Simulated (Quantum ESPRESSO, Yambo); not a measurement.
# SnS2 (1T monolayer): G0W0 with Yambo, start to end, part 2 of 2

Wanted: ground state, empty states, screening and self-energy for SnS2 (1T monolayer).

Quantum ESPRESSO 7.5 and Yambo 5.3.0; PBE and many-body steps on it, plane waves. Known limits of the many-body steps: not at the basis limit; exchange with frozen shells missing; no spin-orbit coupling.

So far. Step 3 (Bands along the symmetry lines): The gap is 1.556 eV, −0.064 eV from the run before at this level. Step 4 (Empty states on the mesh, 6×6×1 mesh, 109 bands): On this mesh the gap is 1.555 eV.

### 5. Conversion and set-up

This step: Yambo 5.3.0; conversion and set-up on PBE, plane waves, norm-conserving pseudopotentials.

The states are converted to the many-body program's format and the q mesh is built.

On the command line:

```
(cd o/x.save; p2y > p2y.log; mv SAVE ../..); yambo > setup.log
```

What it wrote:

```text
 Yambo, version 5.3.0

 [02] CORE Variables Setup
 =========================

  [02.01] Unit cells
  ==================

  Cell kind             :  HCP
  Atoms in the cell     :  Sn  S
  number of Sn atoms    :  1
  number of S  atoms    :  2

  List of atomic masses
  Mass of Sn    :  118.7100
  Mass of S     :  32.06000

  List of atomic coordinates    : [cc]
  Sn1       :   0.00000   0.00000  14.17295  order 1
  S1       : -0.16110E-09   4.0423       16.970      order 2
  S2       :   3.50073   2.02115  11.37565  order 3

  Alat factors          :   7.00147   6.06345  28.34589 [a.u.]
  Direct lattice volume :   1203.37    [a.u.]
  Direct lattice vectors:  A[ 1 ]  A[ 2 ]  A[ 3 ]
   A[ 1 ]:   1.0000     -0.62332E-10   0.0000      [iru]
    7.0015     -0.37795E-09   0.0000      [cc]
   A[ 2 ]: -0.500000  1.000000  0.000000  [iru]
  -3.500733  6.063447  0.000000  [cc]
   A[ 3 ]:  0.000000  0.000000  1.000000  [iru]
    0.00000   0.00000  28.34589  [cc]

  Recip. lattice volume :  0.206130 [a.u.]
  Recip. lattice vectors:  B[ 1 ]  B[ 2 ]  B[ 3 ]
   B[ 1 ]:  1.000000  0.500000  0.000000  [iku]
   0.897410  0.518120 -0.000000  [cc]
   B[ 2 ]:  0.62332E-10   1.0000       0.0000      [iku]
   0.55937E-10   1.0362      -0.0000      [cc]
   B[ 3 ]:  0.000000  0.000000  1.000000  [iku]
  -0.000000 -0.000000  0.221661  [cc]

  [02.02] Symmetries
  ==================

  Inversion symmetry    : yes
  Spatial inversion     : yes
  Inversion index       :   7
  K-space Time-reversal : no
  Magnetic symmetries   : no
  Group table correct   : yes
  Symmetries units      :  [cc]

   [S  1]:   1.0000      0.34850E-26   0.0000     -0.10928E-15   1.0000       0.0000       0.0000       0.0000       1.0000
   [S  2]:   1.0000     -0.10796E-09   0.0000     -0.93498E-10  -1.0000       0.0000       0.0000       0.0000      -1.0000
   [S  3]: -0.500000  0.866025  0.000000 -0.866025 -0.500000  0.000000  0.000000  0.000000  1.000000
[...]
[S 11]:  0.500000  0.866025  0.000000  0.866025 -0.500000  0.000000  0.000000  0.000000  1.000000
   [S 12]:  0.500000 -0.866025  0.000000 -0.866025 -0.500000  0.000000  0.000000  0.000000  1.000000

  [02.03] Reciprocal space
  ========================

  nG shells         :   3919
  nG charge         :   83179
  nG WFs            :  12783
  nC WFs            :  10455
  G-vecs. in first 80 shells:  [ Number ]
     1    3    5    7    9   15   27   29   41
    53   55   67   79   81   93   95  101  113
   125  137  149  151  163  175  181  193  205
[...]
787   811   823   835   847   871   873   885
  ...
  Shell energy in first 80 shells:  [ mHa ]
[...]
4583.28      4604.27      4642.68      4688.69      4815.10      4832.07      4856.64      4930.34      4962.05
    5053.17      5120.17      5148.32      5225.14      5330.55      5352.00      5446.24      5527.54      5685.21
[...]
K/Q-points units:
  rlu = crystal or reduced units; cc = cartesian coordinates; iku = interal k-units

  K [1]          [rlu]:  0.000000  0.000000  0.000000
         WF components:  10387
  K [2]          [rlu]:  0.37768E-26  0.16667       0.0000
         WF components:  10387
  K [3]          [rlu]:  0.75536E-26  0.33333       0.0000
         WF components:  10378
  K [4]          [rlu]:  0.52571E-26 -0.50000       0.0000
         WF components:  10420
  K [5]          [rlu]:  0.166667  0.166667  0.000000
         WF components:  10391
  K [6]          [rlu]:  0.166667  0.333333  0.000000
         WF components:  10418
  K [7]          [rlu]:  0.333333  0.333333  0.000000
         WF components:  10455

  [02.05] Energies & Occupations
  ==============================

  [X] === General ===
  [X] Electronic Temperature                        :  0.000000  0.000000 [eV K]
  [X] Bosonic    Temperature                        :  0.000000  0.000000 [eV K]
  [X] Finite Temperature mode                       : no
  [X] El. density                                   :  0.14580E+24 [cm-3]
  [X] Fermi Level                                   : -1.765328 [eV]

  [X] === Gaps and Widths ===
  [X] Conduction Band Min                           :  1.555296 [eV]
  [X] Valence Band Max                              :  0.000000 [eV]
  [X] Filled Bands                                  :  13
  [X] Empty Bands                                   :   14  109
  [X] Direct Gap                                    :  1.791881 [eV]
  [X] Direct Gap localized at k                     :   4
  [X] Indirect Gap                                  :  1.555296 [eV]
  [X] Indirect Gap between kpts                     :   2   4
  [X] Last valence band width                       :  0.561654 [eV]
  [X] 1st conduction band width                     :  1.274580 [eV]

  E @ K [1]:  [eV]
  -20.75898 -20.75898 -20.72374 -20.70143 -20.70143 -13.22933 -11.54301  -4.81017
[...]
occ @ K [1]
[...]
E @ K [2]:  [eV]
[...]
occ @ K [2]
[...]
E @ K [3]:  [eV]
[...]
occ @ K [3]
[...]
E @ K [4]:  [eV]
[...]
occ @ K [4]
[...]
E @ K [5]:  [eV]
[...]
occ @ K [5]
[...]
E @ K [6]:  [eV]
[...]
occ @ K [6]
[...]
E @ K [7]:  [eV]
[...]
occ @ K [7]
[...]
0.000000  0.000000  0.000000  0.000000  0.000000  0.000000  0.000000  0.000000
   0.000000  0.000000  0.000000  0.000000  0.000000  0.000000  0.000000  0.000000

 [03] Transferred momenta grid and indexing
 ==========================================

 IBZ Q-points                                      :   7
 BZ  Q-points                                      :   36

 K/Q-points units:
 rlu = crystal or reduced units; cc = cartesian coordinates; iku = interal k-units

 Q [1]          [rlu]:  0.000000  0.000000  0.000000
 Q [2]          [rlu]: -0.21031E-16  0.16667       0.0000
 Q [3]          [rlu]: -0.42063E-16  0.33333       0.0000
 Q [4]          [rlu]:  0.63094E-16 -0.50000       0.0000
 Q [5]          [rlu]:  0.166667  0.166667  0.000000
 Q [6]          [rlu]:  0.166667  0.333333  0.000000
 Q [7]          [rlu]:  0.333333  0.333333  0.000000

  [03.01] X indexes
  =================

   [03.01.01] Sigma indexes
   ========================

 [06] Game Over & Game summary
```

### 6. Screening and self-energy, 6×6×1 mesh, 109 bands, screening to 129.3 eV

G0W0 replaces the xc potential by the self-energy, built once from these orbitals. Only a window of levels is corrected, while the sums run over the empty bands that the input names.

This step: G0W0 on PBE, plane waves, norm-conserving pseudopotentials.

gw1.in reads:

```
HF_and_locXC
gw0
dyson
ppa
em1d
rim_cut
rim_w
RandQpts= 3000000
RandGvec= 100 RL
CUTGeo= "slab z"
RandGvecW= 9 RL
EXXRLvcs= 64 Ry
VXCRLvcs= 256 Ry
Chimod= "HARTREE"
% BndsRnXp
 1 | 109 |
%
NGsBlkXp= 9.5 Ry
% LongDrXp
 1 | 1 | 0 |
%
% GbndRnge
 1 | 109 |
%
DysSolver= "n"
ExtendOut
PPAPntXp= 27.21138 eV
% QPkrange
 2 | 2 | 12 | 15 |
 4 | 4 | 12 | 15 |
 1 | 1 | 12 | 15 |
%
```

On the command line:

```
OMP_NUM_THREADS=1 mpirun -n 4 yambo -F gw1.in -J gw1 -C gw1 > gw1.log
```

What it wrote:

```text
 Yambo, version 5.3.0

 [02] CORE Variables Setup
 =========================

  [... cell, symmetries and grids as in the set-up ...]

  [02.05] Energies & Occupations
  ==============================

  [X] === General ===
  [X] Electronic Temperature                        :  0.000000  0.000000 [eV K]
  [X] Bosonic    Temperature                        :  0.000000  0.000000 [eV K]
  [X] Finite Temperature mode                       : no
  [X] El. density                                   :  0.14580E+24 [cm-3]
  [X] Fermi Level                                   : -1.765328 [eV]

  [X] === Gaps and Widths ===
  [X] Conduction Band Min                           :  1.555296 [eV]
  [X] Valence Band Max                              :  0.000000 [eV]
  [X] Filled Bands                                  :  13
  [X] Empty Bands                                   :   14  109
  [X] Direct Gap                                    :  1.791881 [eV]
  [X] Direct Gap localized at k                     :   4
  [X] Indirect Gap                                  :  1.555296 [eV]
  [X] Indirect Gap between kpts                     :   2   4
  [X] Last valence band width                       :  0.561654 [eV]
  [X] 1st conduction band width                     :  1.274580 [eV]

 [03] Transferred momenta grid and indexing
 ==========================================

 IBZ Q-points                                      :   7
 BZ  Q-points                                      :   36

 K/Q-points units:
 rlu = crystal or reduced units; cc = cartesian coordinates; iku = interal k-units

 Q [1]          [rlu]:  0.000000  0.000000  0.000000
 Q [2]          [rlu]: -0.21031E-16  0.16667       0.0000
 Q [3]          [rlu]: -0.42063E-16  0.33333       0.0000
 Q [4]          [rlu]:  0.63094E-16 -0.50000       0.0000
 Q [5]          [rlu]:  0.166667  0.166667  0.000000
 Q [6]          [rlu]:  0.166667  0.333333  0.000000
 Q [7]          [rlu]:  0.333333  0.333333  0.000000

 [04] Coloumb potential Random Integration (RIM)
 ===============================================

 Performing RIM of v_slab

  [04.01] RIM initialization
  ==========================

  * Diagonal components only detected *

  8 x (sBL volume)        :  0.045807 [a.u.]
  sBZ random points       :  3000000
  Points outside the sBZ  :  24000829
  RL volume               :  0.206130 [a.u.]
  Integrated volume       :  0.206123 [a.u.]

  [04.02] RIM integrals
  =====================

  Gamma point sphere radius             :  0.040552 [a.u.]
  Points outside the sphere             :  2398884
  [Int_sBZ(q=0) 1/q^2]*(Vol_sBZ)^(-1/3) =:  7.515208
                                 should be <:  7.795600

  Summary of Coulomb integrals for non-metallic bands |Q|[au] RIM/Bare

  Q [1] 0.100000E-4 0.964032 * Q [2] 0.172707 1.010411
  Q [5] 0.299137 1.028083 * Q [3] 0.345413 1.025717
  Q [6] 0.456939 1.018228 * Q [4] 0.518120 1.014889
  Q [7] 0.598273 1.011400
  Non-periodic chartesian directions : none
  Optical renormalization            :  28.34589 [au]
  Polarizability dimension           : length

 [05] Coloumb potential CutOffslab
 =================================

 Cut directionsZ
 Slab Cutoff:Z
 Symmetry test passed : yes

 [06] Dipoles
 ============

  [06.01] Setup: observables and procedures
  =========================================

  [WARNING] [x,Vnl] slows the Dipoles computation. To neglect it rename the ns.kb_pp file

 [07] Dynamic Dielectric Matrix (PPA)
 ====================================

 [WR./gw1//ndb.pp]---------------------------------------------------------------
  Brillouin Zone Q/K grids (IBZ/BZ)                :    7   36    7   36
  RL vectors                                       :  12797 [WF]
  Coulomb cutoff potential                         : slab z
  Electronic Temperature                           :  0.000000 [K]
  Bosonic    Temperature                           :  0.000000 [K]
  PPA    diel. fun.  energies                      : Perdew, Burke & Ernzerhof(X)+Perdew, Burke & Ernzerhof(C)
  wavefunctions                                    : Perdew, Burke & Ernzerhof(X)+Perdew, Burke & Ernzerhof(C)
  Global Gauge                                     : length
  X matrix size                                    :   677
  X band range                                     :    1  109
  X e/h energy range                               : -1.000000 -1.000000 [eV]
  X Time ordering                                  : R
  X Hxc Kernel                                     : HARTREE
  X Drude frequency                                :  0.000000  0.000000
  X poles                                          :  100.0000 [o/o]
  RL vectors in the sum                            :  12797
  [r,Vnl] included                                 : yes
  Field direction                                  :  0.707107E-5  0.707107E-5   0.00000
  BZ energy Double Grid                            : no
  BZ energy DbGd points                            : 0
  BZ Q point size factor                           : -1.000000
  X Optical Averaged directions                    : none

 [08] Local Exchange-Correlation + Non-Local Fock
 ================================================

 [VXC] Plane waves :   83179
 [EXS] Plane waves :  10399

 QP @ state[ 1 ] K range:  1  2
 QP @ state[ 1 ] b range:  12  15
 QP @ state[ 2 ] K range:   4   4
 QP @ state[ 2 ] b range:  12  15

 [xc] Functional : Perdew, Burke & Ernzerhof(X)+Perdew, Burke & Ernzerhof(C)
 [xc] LIBXC used to calculate xc functional
  PP Number of Atomic Species                      :  2
  NLCC RL compoments                               :   83179
  PP Number of Atomic Species                      :  2
  NLCC RL compoments                               :   83179

 [xc] E_xc :  -12.74476 [Ha]
      E_xc :  -25.48952 [Ry]

  Local XC kind (lXC) : Perdew, Burke & Ernzerhof(X)+Perdew, Burke & Ernzerhof(C)
  Non-Local XC kind (nlXC) : Hartree-Fock

  Corrections @ K [1] :  [eV]
 <12|nlXC|12> = -15.72379  0.39738E-17 <12|lXC|12> = -13.41674  0.18882E-15
 <13|nlXC|13> = -15.72379  0.48302E-17 <13|lXC|13> = -13.41674 -0.59005E-17
 <14|nlXC|14> = -9.005564  0.14214E-17 <14|lXC|14> = -12.30816  0.18882E-15
 <15|nlXC|15> = -6.773494  0.21487E-17 <15|lXC|15> = -10.52249 -0.30125E-30

  Corrections @ K [2] :  [eV]
 <12|nlXC|12> = -15.62689 -0.10111E-16 <12|lXC|12> = -12.33538 -0.47204E-16
 <13|nlXC|13> = -15.77385 -0.38961E-17 <13|lXC|13> = -13.39550  0.61956E-16
 <14|nlXC|14> = -9.546377 -0.91750E-18 <14|lXC|14> = -13.10703  0.29639E-27
 <15|nlXC|15> = -6.624992 -0.36793E-17 <15|lXC|15> = -10.48068  0.27595E-25

  Corrections @ K [4] :  [eV]
 <12|nlXC|12> = -15.69259  0.21035E-16 <12|lXC|12> = -12.70784 -0.47204E-16
 <13|nlXC|13> = -15.71428  0.78425E-18 <13|lXC|13> = -13.21024 -0.14161E-15
 <14|nlXC|14> = -8.752733  0.15340E-17 <14|lXC|14> = -11.98997 -0.23602E-16
 <15|nlXC|15> = -6.437175 -0.16072E-17 <15|lXC|15> = -10.43920 -0.59005E-17

 [09] Dyson equation: Newton solver
 ==================================

  [09.01] RIM-W interpolation
  ===========================

  [WARNING] RIM-W works only for 2D semiconductors with slab cutoff
  Found compatible q grid: 2D
  q_min[ 1 ]:  0.16667      0.18708E-11   0.0000     [rlu]
   0.166667  0.083333  0.000000 [iku]
  q_min[ 2 ]:  0.21031E-16  0.16667       0.0000     [rlu]
   0.10389E-10  0.16667       0.0000     [iku]
  G-vectors :   9
  G-vectors loaded:   63
  Number of interpolated frequencies:  2

  Evaluating coefficients q = 0
  Evaluating coefficients q = 0

  [09.02] RIM-W integrals
  =======================

  8 x (sBL volume)        :  0.045807 [a.u.]
  sBZ random points       :  3000000
  Points outside the sBZ  :  24000829
  RL volume               :  0.206130 [a.u.]
  Integrated volume       :  0.206123 [a.u.]

  [09.03] RIM integrals
  =====================

  Comparison between head Wc = W - v averages: < Wc > [au] RIM-W/RIM

   < -Wc [Q = 1] > 0.287912E-1 0.271234E-4 * < -Wc [Q = 2] > 0.005050 0.004873
   < -Wc [Q = 3] > 0.960438E-3 0.942746E-3 * < -Wc [Q = 4] > 0.332119E-3 0.328484E-3
   < -Wc [Q = 5] > 0.001389 0.001360 * < -Wc [Q = 6] > 0.470863E-3 0.466112E-3
   < -Wc [Q = 7] > 0.229406E-3 0.228219E-3

  Comparison between head Wc = W - v averages: < Wc > [au] RIM-W/RIM

   < -Wc [G = 1,G`=0] > 0.287912E-1 0.271234E-4 * < -Wc [G = 2,G`=0] >-0.001886 0.000000
   < -Wc [G = 3,G`=0] >-0.001886 0.000000 * < -Wc [G = 4,G`=0] > 0.749702E-5  0.00000
   < -Wc [G = 5,G`=0] > 0.748016E-5  0.00000 * < -Wc [G = 6,G`=0] > 0.135992E-3  0.00000
   < -Wc [G = 7,G`=0] > 0.136010E-3  0.00000 * < -Wc [G = 8,G`=0] >-0.290692E-4  0.00000
   < -Wc [G = 9,G`=0] >-0.290705E-4  0.00000

 [10] G0W0 (W PPA)
 =================

 [  GW  ] Bands range     :    1  109
 [GW/PPA] G damping       :  0.100000 [eV]

 QP @ state[ 1 ] K range:  1  2
 QP @ state[ 1 ] b range:  12  15
 QP @ state[ 2 ] K range:   4   4
 QP @ state[ 2 ] b range:  12  15

  Sc/G bands                                       :    1  109
  Sc/G damping                                     :  0.100000 ev
  Sc bands terminator                              : no
  Sx RL components                                 :  10399

  QP @ state[ 1 ] K range                          :  1  2
  QP @ state[ 1 ] b range                          :  12  15
  QP @ state[ 2 ] K range                          :   4   4
  QP @ state[ 2 ] b range                          :  12  15
  GF energies kind                                 : Perdew, Burke & Ernzerhof(X)+Perdew, Burke & Ernzerhof(C)
  GF WF`s kind                                     : Perdew, Burke & Ernzerhof(X)+Perdew, Burke & Ernzerhof(C)
  Xs energies kind                                 : Perdew, Burke & Ernzerhof(X)+Perdew, Burke & Ernzerhof(C)
  Xs WF`s kind                                     : Perdew, Burke & Ernzerhof(X)+Perdew, Burke & Ernzerhof(C)

 [14] Game Over & Game summary
```

Numbers from this step:

```yaml
g0w0_gap_on_the_points_computed: 2.866 eV
starting_gap_on_the_mesh: 1.555 eV
k_of_the_valence_top: 0, 0.1667, 0
k_of_the_conduction_bottom: 0, -0.5, 0
least_direct_g0w0_gap_on_the_computed_points: 3.129 eV
z_at_the_valence_top: 0.7547
z_at_the_conduction_bottom: 0.7812
```

The gap on the mesh goes from 1.56 eV to 2.87 eV, a correction of +1.31 eV. The start differs from the 1.62 eV found before because the two sample other k points.

Limits: finite bands, cutoff and mesh; exchange with frozen shells missing; no spin-orbit coupling. v1 is the top filled band, c1 the lowest empty one. Levels before and after the correction, in eV, zero at the valence-band top of each column:

```
           conduction bottom  valence top
Kohn-Sham               1.56         0.00
     G0W0               2.87         0.00
```

```
                    level  energy (eV)
Kohn-Sham  (0 0.167 0) v2       -0.611
Kohn-Sham  (0 0.167 0) v1        0.000
Kohn-Sham  (0 0.167 0) c1        2.830
Kohn-Sham  (0 0.167 0) c2        4.631
Kohn-Sham   (0 -0.5 0) v2       -0.432
Kohn-Sham   (0 -0.5 0) v1       -0.237
Kohn-Sham   (0 -0.5 0) c1        1.555
Kohn-Sham   (0 -0.5 0) c2        4.801
     G0W0  (0 0.167 0) v2       -0.924
     G0W0  (0 0.167 0) v1        0.000
     G0W0  (0 0.167 0) c1        4.217
     G0W0  (0 0.167 0) c2        5.753
     G0W0   (0 -0.5 0) v2       -0.608
     G0W0   (0 -0.5 0) v1       -0.263
     G0W0   (0 -0.5 0) c1        2.866
     G0W0   (0 -0.5 0) c2        5.990
```

### 7. Where the time went

Times are wall times on the hardware named with each run, good to a factor of about two.

```
                          step     time  memory (GiB)
                  ground state     15 s          0.44
bands along the symmetry lines    9.9 s          0.35
      empty states on the mesh     24 s          0.66
```

### 8. What came out

```yaml
pbe_gap: 1.56 eV, indirect
g0w0_gap_on_the_mesh: 2.87 eV
gw_settings: 6×6×1 mesh, 109 bands, screening to 129.3 eV, Godby-Needs plasmon pole
known_limits: not at the basis limit; exchange with frozen shells missing; no spin-orbit coupling
```

What this shows: G0W0 moves the gap on the mesh from 1.56 eV to 2.87 eV (+1.31 eV), with Z of 0.75 and 0.78 at the edges. Only 3 of the mesh's irreducible points were corrected, so a valley elsewhere could overtake. The dearest step here is «screening and self-energy». Bands and cutoff are finite, so the gap is not at the basis limit. The miss can reach some tenths of an eV and take either sign; the mesh is an error of its own. In the G0W0 run levels were corrected at 3 k points alone, so a gap called «on the mesh» is the least over those, and an edge elsewhere would be missed. The norm-conserving file of at least one element keeps a d shell over frozen s and p shells of the same row. Exchange with those shells is missing from the self-energy, an error of 0.3 to 0.9 eV in cases checked, whose sign depends on which edge lies on those atoms. The many-body steps are scalar-relativistic: spin-orbit coupling is not in them.

[Paths, hosts, dates, memory and timing lines, banners, echoed tables and standing remarks are left out of the program output.]

[Logs are printed without paths, hosts, clocks, repeated set-up lines and the standing remarks that a program may print on its own settings, such as how far it seeks lower states.]

[Runs of the session that timed out or met a known fault of the program may be left out.]

[Hosts, paths, dates, database ids (printed as entryN), source tags and the programs' standing remarks are cut or masked in the printed files.]
